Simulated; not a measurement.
# 1T-TiSTe bilayer (AA) in a perpendicular field, part 2 of 4

What dipole does a perpendicular field induce in the 1T-TiSTe bilayer (AA)? A positive field points along +c.

Plane-wave DFT, r2SCAN-D4, built-in PAW.

So far. Step 2 (Relaxing the slab): The lattice constant a goes from 3.580 to 3.594 Å.

### 3. Atoms held, field 0

A sawtooth potential applies the field, turning back in the middle of the vacuum. With the dipole correction the typed value is the field outside the slab. The induced dipole is small, so the SCF threshold is tight.

The cell differs from the one that the last finished run ended in (c 50.793 → 27.464 Å).

input.yaml

```yaml
crystal:
  lattice:
    - [3.5944201055, 0.0, 0.0]
    - [-1.7972100527, 3.1128591232, 0.0]
    - [0.0, 0.0, 27.4642983587]
  atoms:
    - { symbol: Te, position: [0.6666666667, 0.3333333333, 0.3276981586] }
    - { symbol: Ti, position: [0.0, 0.0, 0.395664604] }
    - { symbol: S, position: [0.3333333333, 0.6666666667, 0.4398120636] }
    - { symbol: Te, position: [0.6666666667, 0.3333333333, 0.560356508] }
    - { symbol: Ti, position: [0.0, 0.0, 0.6284617177] }
    - { symbol: S, position: [0.3333333333, 0.6666666667, 0.6723018414] }
kpoints:
  mp_grid: { grid: [18, 18, 1] }
  band_path:
    path: [[0, 0, 0], [0.5, 0, 0], [0.33333333, 0.33333333, 0], [0, 0, 0]]
    npoints: 16
hamiltonian:
  xc: r2scan
  dispersion: d4
scf:
  occupations: { method: fermi_dirac, width: 0.05 }
  convergence: { dr2_threshold: 1.0e-10 }
efield:
  axis: 3
  dipole_correction: true
  ramp_position: 0.97
  ramp_width: 0.06
  amplitude: 0
output:
  dos: { projected: true, e_range: [-6, 5] }
  bader: true
  write_potential: true
  write_density: true
  volumetric_format: npy
  elf: true
```

On the command line:

```bash
dft run input.yaml --threads 4 --pin off --max-ram 12288MiB --backend cpu --events-out ev --progress --plain --runs-dir out
```

Numbers of over 12 decimals in the logs are rounded to 6 here.

Output:

```text
[...]
Crystal: 6 atoms, lattice volume = 307.296 Å³
Basis set: ecut = 500 eV, 7913 PW (Γ), exchange–correlation on 108×108×864 points (64 copies of the dense FFT grid, shifted against one another)
Bands: 41, of which v1, the nominal top of the filled ones, is band 34 counted from 1 (33 counted from 0)
Symmetry: 6 space group operations
[...]
k-points: 37 of 324 (time reversal used)
[...]
SCF iter   1: F=—  HF=-20817.715318 eV  |F-HF|=—  |Δ(HF+E_count)|=         —  Δρ=1.28e-2  dr2=1.96e0  dr2_τ=5.47e-2  ethr=1.77e-3  p=-0.080 e·Å  D=-4.73e-2 V/Å  ΔV_dip=1.30 eV  dr2_dipole=6.35e-1  V_vac-E_F(+/−)=5.34/4.04 eV  ⟨swp⟩=8.4  Hψ=6669  notcnv=0
efield: sawtooth ramp at fractional position 0.9700 (set: `efield.ramp_position`, or a place that a band, a saddle search or an elastic batch's reference lends), width 0.0600; the density the first Hamiltonian is built on has a dipole p = -0.080 e·Å; the dipole correction subtracts the counter field D = -4.73e-2 V/Å, which shifts the + side's vacuum level by +1.30 eV against the − side's; the planar-averaged density in the ramp window peaks in size at 1.1e-5 e/Å³
[...]
SCF iter   2: F=—  HF=-20818.332632 eV  |F-HF|=—  |Δ(HF+E_count)|=   6.17e-1  Δρ=2.91e-2  dr2=1.03e1  dr2_τ=1.71e-1  ethr=1.77e-3  p=0.050 e·Å  D=2.96e-2 V/Å  ΔV_dip=-0.81 eV  dr2_dipole=3.04e0  V_vac-E_F(+/−)=5.45/6.26 eV  ⟨swp⟩=3.9  Hψ=3165  notcnv=0  recentre
[...]
SCF iter  13: F=-20817.670060 eV  HF=-20817.670060 eV  |F-HF|=3.46e-10  |Δ(HF+E_count)|=  4.37e-10  Δρ=6.28e-8  dr2=1.25e-11  dr2_τ=7.22e-13  ethr=1.00e-12  p=-0.024 e·Å  D=-1.41e-2 V/Å  ΔV_dip=0.39 eV  dr2_dipole=3.52e-12  V_vac-E_F(+/−)=5.15/4.76 eV  ⟨swp⟩=6.6  Hψ=3788  notcnv=0
SCF 1 converged in 13 iterations: F = -20817.670060 eV  dr2 = 1.25e-11
[...]
NSCF: frozen V_eff on 49 k-points
efield: sawtooth ramp at fractional position 0.9700 (kept from the solve that this one continues, or follows in the run), width 0.0600; the density the first Hamiltonian is built on has a dipole p = -0.024 e·Å; the dipole correction subtracts the counter field D = -1.41e-2 V/Å, which shifts the + side's vacuum level by +0.39 eV against the − side's; the planar-averaged density in the ramp window peaks in size at 5.7e-7 e/Å³
[...]
SCF converged after 13 iterations
Free energy (F): -20817.670060 eV
[...]
Internal energy: -20817.653993 eV  (E = F + TS)
E sigma→0 (E₀):  -20817.662027 eV
Entropy (-TS):   -0.016066 eV (-2.678 meV/atom)
Fermi energy:    1.560162 eV
Dipole field:    D = -0.014119 V/Å  (p = -0.023977 e·Å, saw-weighted, corrected)
Work function:   Φ+ = 5.1450 eV   Φ− = 4.7572 eV
Levels:          The Fermi level and band energies are counted from a zero that moves with the ramp; work functions are not
[...]
--- Band table (eV; the first three rows and the last of 37) ---
  k-point 0: bands = [... 30 lower, 1.7080, 1.7080, 1.7232, 1.7232, 2.2661, 2.2661, 2.3438, 2.3438, ... 3 higher]
  k-point 1: bands = [... 30 lower, 1.4741, 1.5121, 1.5569, 1.5866, 2.1422, 2.1856, 2.4000, 2.4642, ... 3 higher]
  k-point 2: bands = [... 30 lower, 0.8546, 0.9163, 1.2874, 1.3307, 2.0365, 2.0642, 2.6117, 2.6665, ... 3 higher]
  k-point 36: bands = [... 30 lower, -1.4969, -1.1487, -1.0327, -0.9559, 2.4067, 2.4530, 2.4610, 2.4982, ... 3 higher]
--- Bader charges: 6 sites ---
  site symbol  charge [e]  shift [e]
     0     Te     -0.6354     0.0015
     1     Ti      1.6504     0.0009
     2      S     -1.0445     0.0005
     3     Te     -0.6032     0.0015
     4     Ti      1.6564     0.0009
     5      S     -1.0237     0.0006
  estimated error of the sums over rays = 6.6e-4 e
```

The job ended after 49 s (4 threads of Intel Xeon Platinum 8375C at 2.90GHz (Ice Lake), shared host; peak memory 1.6 GiB; 3.2 min of CPU time).

Numbers from this step:

* energy at zero smearing: -20817.6620 eV
* work function, upper face: 5.145 eV
* work function, lower face: 4.757 eV
* dipole along the normal: -0.02398 e·Å
* step between the vacuum levels: 0.3878 eV

Running mean over a fixed 2.7 Å (it still follows the layers) of the planar mean; the ramp of the sawtooth is left out. Electron's electrostatic potential energy less the Fermi level against z:

z (Å), electron's electrostatic potential energy less the Fermi level (eV) and a bar from the least value:
```
        4       4.76 #############################
        5       4.75 #############################
        6       4.68 #############################
        7       3.50 ##########################
        8       1.29 ####################
        9      -1.78 #############
       10      -4.64 ######
       11      -6.85 
       12      -4.82 #####
       13      -0.25 #################
       14       1.43 #####################
       15      -0.57 ################
       16      -3.71 ########
       17      -6.39 #
       18      -6.26 #
       19      -1.67 #############
       20       3.09 #########################
       21       5.04 ##############################
       22       5.14 ##############################
       23       5.14 ##############################
       24       5.15 ##############################
```

The density of states has structure finer than the step of the table below, so its rows give means over 0.25 eV, whole bins alone (the curve runs from -6 to 1.8 eV). Peaks (eV: height): -4.400: 12.2, -3.520: 27.7, -3.300: 16.7, -3.240: 12.2, 1.140: 24.7, 1.310: 23.5, 1.390: 26.4.

Table of density of states by energy, zero at the Fermi level; means over each step:

| energy (eV) | density of states (states/eV a cell) |
| --- | --- |
| -5.75 | 1.12 |
| -5.50 | 2.36 |
| -5.25 | 3.89 |
| -5.00 | 5.86 |
| -4.75 | 6.61 |
| -4.50 | 5.77 |
| -4.25 | 4.32 |
| -4.00 | 3.62 |
| -3.75 | 6.64 |
| -3.50 | 12.8 |
| -3.25 | 6.54 |
| -3.00 | 1.44 |
| -2.75 | 1.90 |
| -2.50 | 4.95 |
| -2.25 | 6.33 |
| -2.00 | 4.68 |
| -1.75 | 4.20 |
| -1.50 | 3.93 |
| -1.25 | 3.48 |
| -1.00 | 2.12 |
| -0.75 | 1.40 |
| -0.50 | 1.03 |
| -0.25 | 0.761 |
| 0.00 | 1.55 |
| 0.25 | 5.82 |
| 0.50 | 7.97 |
| 0.75 | 1.39 |
| 1.00 | 7.69 |
| 1.25 | 16.4 |
| 1.50 | 7.47 |

Projected DOS per atom over height of the atomic layer and energy from the Fermi level. Layers: Te Ti S Te Ti S from below.

Ten even steps from '_' (0.03 states/eV) to '@' (6.38 states/eV), each cell a mean:
```
__..____..__
..@@__..@@__
__--____::__
__--____--__
__--____--__
____________
____________
____________
..____..____
..____::____
::____::____
::____::____
..____..____
____________
....::....--
..::==__..--
____..____::
..__....__..
::__::..__::
____::____..
____..______
____________
```
Columns: height of the atomic layer (Å) from 9 to 18.5 (not evenly spaced); rows upwards: energy from the Fermi level (eV) from -5.96 to 1.78.

The electronic bands at the labelled points (eV, zero at the Fermi level):

| point | band 31 | band 32 | band 33 | band 34 | band 35 | band 36 | band 37 | band 38 |
| --- | --- | --- | --- | --- | --- | --- | --- | --- |
| Γ | 0.15 | 0.15 | 0.16 | 0.16 | 0.71 | 0.71 | 0.78 | 0.78 |
| halfway | -1.89 | -1.50 | -0.86 | -0.80 | 0.23 | 0.28 | 1.20 | 1.26 |
| M | -2.55 | -2.23 | -1.20 | -1.13 | 0.01 | 0.08 | 1.11 | 1.12 |
| halfway | -2.64 | -2.35 | -2.32 | -2.27 | 0.41 | 0.56 | 1.11 | 1.14 |
| K | -3.06 | -2.71 | -2.59 | -2.52 | 0.85 | 0.89 | 0.90 | 0.94 |
| halfway | -1.87 | -1.69 | -1.58 | -1.47 | 0.41 | 0.49 | 0.96 | 1.06 |
| Γ | 0.15 | 0.15 | 0.16 | 0.16 | 0.71 | 0.71 | 0.78 | 0.78 |

Valence density in the ca plane at fractional y = 0.000, with atoms of Ti within 0.2 Å of it. It is the smooth field of the valence electrons, not physical close to the nuclei.

Values in units of 1e0 e/Å³, 5 rows by 16 columns, each cell a mean:
```
0.0 0.0 0.0 0.0 0.0 0.1 0.3 4.5 0.9 0.1 0.0 0.1 0.2 2.5 3.1 0.1
0.0 0.0 0.0 0.0 0.1 0.3 0.3 0.3 0.3 0.1 0.0 0.2 0.3 0.2 0.3 0.2
0.0 0.0 0.0 0.0 0.1 0.4 0.3 0.2 0.4 0.2 0.1 0.3 0.4 0.2 0.3 0.3
0.0 0.0 0.0 0.0 0.1 0.2 0.3 0.6 0.3 0.1 0.0 0.2 0.3 0.4 0.5 0.2
0.0 0.0 0.0 0.0 0.0 0.1 0.4 6.5 1.3 0.0 0.0 0.1 0.1 3.6 4.4 0.1
```
Columns run along c (16.0 Å, from fractional 0.13 to 0.71 of the cell), rows up along a (3.6 Å). Atoms in or near the plane, at fractional coordinates: Ti at (0.40, 0.00), Ti at (0.63, 0.00).

ELF in the ca plane at fractional y = 0.000, with atoms of Ti within 0.2 Å of it. It is the smooth field of the valence electrons, not physical close to the nuclei.

Ten even steps from '0' (0.00) to '9' (0.79), each cell a mean:
```
00000000000000122127557100000000122137465100
00000000000023456524663233200023456425652243
00000000001467777852113788510157778741125787
00000000014788766774248999720278767763268999
00000000024799766774358999820378766763369999
00000000013578777863126999620268777852147998
00000000000235677632222466310135677622222565
00000000000001234226776111100001344237774111
00000000000000011026227200000000111045045100
```
Columns run along c (16.0 Å, from fractional 0.13 to 0.71 of the cell), rows up along a (3.6 Å). Atoms in or near the plane, at fractional coordinates: Ti at (0.40, 0.00), Ti at (0.63, 0.00).

Electrostatic potential energy in the ca plane at fractional y = 0.000, with atoms of Ti within 0.2 Å of it. With pseudopotentials it is smooth inside the atoms' cores, unlike the true potential.

Ten even steps from '0' (-36 eV) to '9' (6 eV), each cell a mean:
```
99999999999999999851001589999999998730002689
99999999999999999874224789999999998863125899
99999999999999888887777889999998888887778899
99999999999998766888888888999998767888888889
99999999999998756789998888999998656889998888
99999999999998877888888889999998777888888889
99999999999999988886446889999999888875457899
99999999999999999862002689999999998851003789
99999999999999999840000589999999998720001689
```
Columns run along c (16.0 Å, from fractional 0.13 to 0.71 of the cell; values clipped at the 3rd and 97th percentile), rows up along a (3.6 Å). Atoms in or near the plane, at fractional coordinates: Ti at (0.40, 0.00), Ti at (0.63, 0.00).

The work function of the upper face is 5.14 eV.

### 4. Single point, field 0.1 V/Å

input.yaml: that of step 3 with these lines changed.

```diff
@@ -26,8 +26,6 @@
   dipole_correction: true
-  ramp_position: 0.97
-  ramp_width: 0.06
-  amplitude: 0
+  ramp_position: 0.9545
+  ramp_width: 0.079
+  amplitude: 0.1
 output:
-  dos: { projected: true, e_range: [-6, 5] }
-  bader: true
   write_potential: true
@@ -35,2 +33 @@
   volumetric_format: npy
-  elf: true
```

Output:

```text
[...]
Crystal: 6 atoms, lattice volume = 307.296 Å³
Basis set: ecut = 500 eV, 7913 PW (Γ), exchange–correlation on 108×108×864 points (64 copies of the dense FFT grid, shifted against one another)
Bands: 41, of which v1, the nominal top of the filled ones, is band 34 counted from 1 (33 counted from 0)
Symmetry: 6 space group operations
[...]
k-point 0: bands = [... 30 lower, 1.7048, 1.7048, 1.7295, 1.7295, 2.2613, 2.2613, 2.3499, 2.3499, ... 3 higher]
  k-point 1: bands = [... 30 lower, 1.4711, 1.5172, 1.5539, 1.5920, 2.1380, 2.1929, 2.3956, 2.4703, ... 3 higher]
  k-point 2: bands = [... 30 lower, 0.8511, 0.9203, 1.2844, 1.3354, 2.0328, 2.0717, 2.6077, 2.6723, ... 3 higher]
  k-point 36: bands = [... 30 lower, -1.4932, -1.1391, -1.0435, -0.9542, 2.4056, 2.4574, 2.4599, 2.4993, ... 3 higher]
[key lines of the parts left out:]
SCF converged after 15 iterations
Free energy (F): -20817.671243 eV
Fermi energy:    1.561633 eV
Dipole field:    D = 0.028059 V/Å  (p = 0.047650 e·Å, saw-weighted, corrected)
```

It took 32 s on 4 threads; peak memory 1.6 GiB.

The dipole is 0.0476 e·Å, 0.0716 e·Å from its value without field.

### 5. Single point, field -0.1 V/Å

input.yaml: that of step 4 with these lines changed.

```diff
@@ -28,3 +28,3 @@
   ramp_width: 0.079
-  amplitude: 0.1
+  amplitude: -0.1
 output:
```

Output:

```text
[...]
Crystal: 6 atoms, lattice volume = 307.296 Å³
Basis set: ecut = 500 eV, 7913 PW (Γ), exchange–correlation on 108×108×864 points (64 copies of the dense FFT grid, shifted against one another)
Bands: 41, of which v1, the nominal top of the filled ones, is band 34 counted from 1 (33 counted from 0)
Symmetry: 6 space group operations
[...]
k-point 0: bands = [... 30 lower, 1.7143, 1.7143, 1.7220, 1.7220, 2.2739, 2.2739, 2.3426, 2.3426, ... 3 higher]
  k-point 1: bands = [... 30 lower, 1.4800, 1.5120, 1.5626, 1.5864, 2.1495, 2.1831, 2.4075, 2.4630, ... 3 higher]
  k-point 2: bands = [... 30 lower, 0.8610, 0.9173, 1.2932, 1.3311, 2.0435, 2.0613, 2.6187, 2.6657, ... 3 higher]
  k-point 36: bands = [... 30 lower, -1.4971, -1.1536, -1.0199, -0.9516, 2.4110, 2.4533, 2.4641, 2.5029, ... 3 higher]
[key lines of the parts left out:]
SCF converged after 13 iterations
Free energy (F): -20817.676039 eV
Fermi energy:    1.562309 eV
Dipole field:    D = -0.056299 V/Å  (p = -0.095608 e·Å, saw-weighted, corrected)
```

The job ended after 31 s (4 threads; peak memory 1.6 GiB; 2 min of CPU time).

The dipole is -0.0956 e·Å, -0.0716 e·Å from its value without field.

### 6. Atoms held, field 0.2 V/Å

input.yaml: that of step 5 with these lines changed.

```diff
@@ -28,3 +28,3 @@
   ramp_width: 0.079
-  amplitude: -0.1
+  amplitude: 0.2
 output:
```

Output:

```text
[...]
Crystal: 6 atoms, lattice volume = 307.296 Å³
Basis set: ecut = 500 eV, 7913 PW (Γ), exchange–correlation on 108×108×864 points (64 copies of the dense FFT grid, shifted against one another)
Bands: 41, of which v1, the nominal top of the filled ones, is band 34 counted from 1 (33 counted from 0)
Symmetry: 6 space group operations
[...]
k-point 0: bands = [... 30 lower, 1.6981, 1.6981, 1.7331, 1.7331, 2.2528, 2.2528, 2.3536, 2.3536, ... 3 higher]
  k-point 1: bands = [... 30 lower, 1.4643, 1.5202, 1.5472, 1.5951, 2.1301, 2.1977, 2.3874, 2.4741, ... 3 higher]
  k-point 2: bands = [... 30 lower, 0.8436, 0.9223, 1.2775, 1.3380, 2.0257, 2.0767, 2.6000, 2.6758, ... 3 higher]
  k-point 36: bands = [... 30 lower, -1.4932, -1.1319, -1.0587, -0.9543, 2.4007, 2.4541, 2.4595, 2.4992, ... 3 higher]
[key lines of the parts left out:]
SCF converged after 14 iterations
Free energy (F): -20817.679590 eV
Fermi energy:    1.559700 eV
Dipole field:    D = 0.070241 V/Å  (p = 0.119286 e·Å, saw-weighted, corrected)
```

The job ended after 32 s (4 threads; peak memory 1.6 GiB; 2.1 min of CPU time).

The dipole is 0.119 e·Å, 0.143 e·Å from its value without field.

### 7. Atoms held, field -0.2 V/Å

input.yaml: that of step 6 with these lines changed.

```diff
@@ -28,3 +28,3 @@
   ramp_width: 0.079
-  amplitude: 0.2
+  amplitude: -0.2
 output:
```

Output:

```text
[...]
Crystal: 6 atoms, lattice volume = 307.296 Å³
Basis set: ecut = 500 eV, 7913 PW (Γ), exchange–correlation on 108×108×864 points (64 copies of the dense FFT grid, shifted against one another)
Bands: 41, of which v1, the nominal top of the filled ones, is band 34 counted from 1 (33 counted from 0)
Symmetry: 6 space group operations
[...]
k-point 0: bands = [... 30 lower, 1.7135, 1.7135, 1.7218, 1.7218, 2.2776, 2.2776, 2.3395, 2.3395, ... 3 higher]
  k-point 1: bands = [... 30 lower, 1.4812, 1.5105, 1.5634, 1.5851, 2.1524, 2.1792, 2.4108, 2.4600, ... 3 higher]
  k-point 2: bands = [... 30 lower, 0.8630, 0.9166, 1.2945, 1.3300, 2.0453, 2.0575, 2.6214, 2.6632, ... 3 higher]
  k-point 36: bands = [... 30 lower, -1.5008, -1.1608, -1.0126, -0.9478, 2.4112, 2.4517, 2.4628, 2.5061, ... 3 higher]
[key lines of the parts left out:]
SCF converged after 14 iterations
Free energy (F): -20817.689182 eV
Fermi energy:    1.561130 eV
Dipole field:    D = -0.098480 V/Å  (p = -0.167241 e·Å, saw-weighted, corrected)
```

Run time: 33 s. Hardware: 4 threads; peak memory 1.6 GiB; 2.1 min of CPU time.

The dipole is -0.167 e·Å, -0.143 e·Å from its value without field.

### 8. Atoms held, field 0.35 V/Å

input.yaml: that of step 7 with these lines changed.

```diff
@@ -26,6 +26,8 @@
   dipole_correction: true
-  ramp_position: 0.9545
-  ramp_width: 0.079
-  amplitude: -0.2
+  ramp_position: 0.9332
+  ramp_width: 0.1217
+  amplitude: 0.35
 output:
+  dos: { projected: true, e_range: [-6, 5] }
+  bader: true
   write_potential: true
@@ -33 +35,2 @@
   volumetric_format: npy
+  elf: true
```

Output:

```text
[...]
Crystal: 6 atoms, lattice volume = 307.296 Å³
Basis set: ecut = 500 eV, 7913 PW (Γ), exchange–correlation on 108×108×864 points (64 copies of the dense FFT grid, shifted against one another)
Bands: 41, of which v1, the nominal top of the filled ones, is band 34 counted from 1 (33 counted from 0)
Symmetry: 6 space group operations
[...]
k-point 36: bands = [... 30 lower, -1.4958, -1.1213, -1.0850, -0.9544, 2.3905, 2.4413, 2.4621, 2.4997, ... 3 higher]
--- Bader charges: 6 sites ---
  site symbol  charge [e]  shift [e]
     0     Te     -0.6554     0.0015
     1     Ti      1.6501     0.0009
     2      S     -1.0444     0.0005
     3     Te     -0.6033     0.0015
     4     Ti      1.6589     0.0009
     5      S     -1.0059     0.0006
  estimated error of the sums over rays = 6.5e-4 e
[key lines of the parts left out:]
SCF converged after 14 iterations
Free energy (F): -20817.705543 eV
Fermi energy:    1.554380 eV
Dipole field:    D = 0.133523 V/Å  (p = 0.226752 e·Å, saw-weighted, corrected)
```

Elapsed: 53 s, on 4 threads; peak memory 1.6 GiB.

The dipole is 0.227 e·Å, 0.251 e·Å from its value without field.

(Part 2 of 4 ends here.)

[Logs are printed without paths, hosts, clocks, repeated set-up lines and the standing remarks that a program may print on its own settings, such as how far it seeks lower states.]

[Hosts, paths, dates, database ids (printed as entryN), source tags and the programs' standing remarks are cut or masked in the printed files.]

[Maps of the electrostatic potential energy from the program leave out the sawtooth potential of an applied field or a dipole correction, so their vacuum need not be flat; planar profiles and work functions include it.]

[The density of states shown here was stored with 400 of the rows of the run's finer table, so its peaks can read low, often by over a quarter, or be missed, and its means over a window can be off by a tenth or more.]
